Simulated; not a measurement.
# Is the response still linear at 0.25 V/Å? 1T-CoClI monolayer

The dipole of a slab grows in proportion to a weak field along its normal. Does the weak-field slope carry to a strong field?

Set-up. Plane waves with PAW datasets (the program's set soft_2), PBE-D3(BJ); atoms held at their relaxed places, 18 Å of vacuum, dipole correction, cell area 12.07 Å², spin-polarised, 18×18 k-points, smearing 0.05 eV. Without field the slab has no gap over 0.05 eV.

| run | field (V/Å) | dipole (e·Å) |
| --- | --- | --- |
| run 1 | −0.03 | −0.05420 |
| run 2 | 0.00 | −0.04470 |
| run 3 | 0.03 | −0.03520 |
| run 4 | 0.25 | ? |

**Question.** What value belongs in the row marked “?”, and how far can the other rows tell?

A least-squares line through the 3 rows shown has slope 0.316667 and intercept −0.044700; no row lies more than 0.00001 e·Å off it. A perfect conductor with that slope would be 180.95 × 0.31667 / 12.07 = 4.75 Å thick. At 0.25 it gives 0.316667 × 0.25 + (−0.044700) = 0.03447 e·Å, beyond the rows fitted. Rounding and scatter of the rows alone allow about ±0.00004 e·Å there.

The run itself gives 0.03464 e·Å: a miss of +0.00017 e·Å. That is under 1 % of the induced dipole, so the response is still linear.

**Limits.** Ions are held, so this is the electronic response. Of the series that stay linear within 1 %, this collection keeps about one in seven, and it keeps all that bend. With a small gap or none the response hangs on mesh and smearing, which were not varied here. Spin-orbit coupling is left out, which changes the bands of elements this heavy.

Measured cost of this study's runs, whether or not they are used above (PBE-D3(BJ), spin-polarised, CoICl, 3 atoms, cutoff 420 eV), all on 4 threads of Intel Xeon Platinum 8488C (Sapphire Rapids), shared host:

| run | k-mesh | runs | wall time |
| --- | --- | --- | --- |
| cell relaxation | 12×12×1 | 1 | 1.9 min |
| SCF, bands and DOS | 18×18×1 | 2 | 25 to 28 s each |
| SCF and bands | 18×18×1 | 4 | 20 to 21 s each |
| relaxation of atoms | 12×12×1 | 2 | 30 to 32 s each |
